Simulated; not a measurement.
## HfC (model cell, started as wurtzite): relaxing the cell for a phonon run: cost of one run

DFT PBEsol, scalar-relativistic, plane waves, norm-conserving pseudopotentials. The cell holds 4 atoms.

The structure was built from a prototype and need not be the compound's stable phase.

File input.yaml:

```yaml
crystal:
  lattice:
    - [3.8184403473, 0.0, 0.0]
    - [-1.9092201737, 3.3068663436, 0.0]
    - [0.0, 0.0, 4.5971998689]
  atoms:
    - { symbol: Hf, position: [0.3333333333, 0.6666666667, -0.0623368322] }
    - { symbol: Hf, position: [0.6666666667, 0.3333333333, 0.4376631678] }
    - { symbol: C, position: [0.3333333333, 0.6666666667, 0.4373368322] }
    - { symbol: C, position: [0.6666666667, 0.3333333333, 0.9373368322] }
kpoints:
  mp_grid: { grid: [12, 12, 12] }
hamiltonian:
  xc: pbesol
  pseudopotentials: { kind: nc }
scf:
  occupations: { method: methfessel_paxton, width: 0.2 }
output:
  forces: true
  stress: true
  eigenvalues: true
relax:
  adjacent_minimum: "off"
  f_tol: 0.001
  max_steps: 60
  cell: { stress_tol: 0.01 }
```

Run with:

```
$ dft run input.yaml --threads 4 --pin off --max-ram 7168MiB --backend cpu --events-out ev --progress --plain --runs-dir out
```

The cutoff in use is 1116 eV. For reference, a run of the same kind (4 atoms, 21 k-points, 20 bands and 4,915 plane waves; 60 SCF cycles) took 26 s and 0.47 GiB on the same hardware.

Q: Estimate wall time and peak memory on 4 threads of Arm Neoverse V1, shared host.

A cutoff of 1116 eV is a sphere of radius 17.1 Å⁻¹, so a cell of 58 Å³ holds about V·G³/6π² = 4,912 plane waves. At two electrons a band, the 32 electrons need 16 bands, and 4 more are carried. Symmetry cuts the 12×12×12 mesh from 1728 to 133 points. The run has 133 k-points, 20 bands and 4,909 plane waves. Taking the work of a cycle as k-points × spins × bands × plane waves, that is 6.3 times the reference, or 2.7 min at the reference's 60 cycles. The run needed 18 SCF cycles over 3 ionic steps, which makes it about 49 s. One copy of the wavefunctions takes 0.19 GiB at 16 bytes a coefficient, against 0.031 GiB in the reference; grids, projectors and work arrays come on top. Measured: about 51 s, with a peak of 0.78 GiB. The estimate holds within 25 %.

[Logs are printed without paths, hosts, clocks, repeated set-up lines and the standing remarks that a program may print on its own settings, such as how far it seeks lower states.]

[Hosts, paths, dates, database ids (printed as entryN), source tags and the programs' standing remarks are cut or masked in the printed files.]
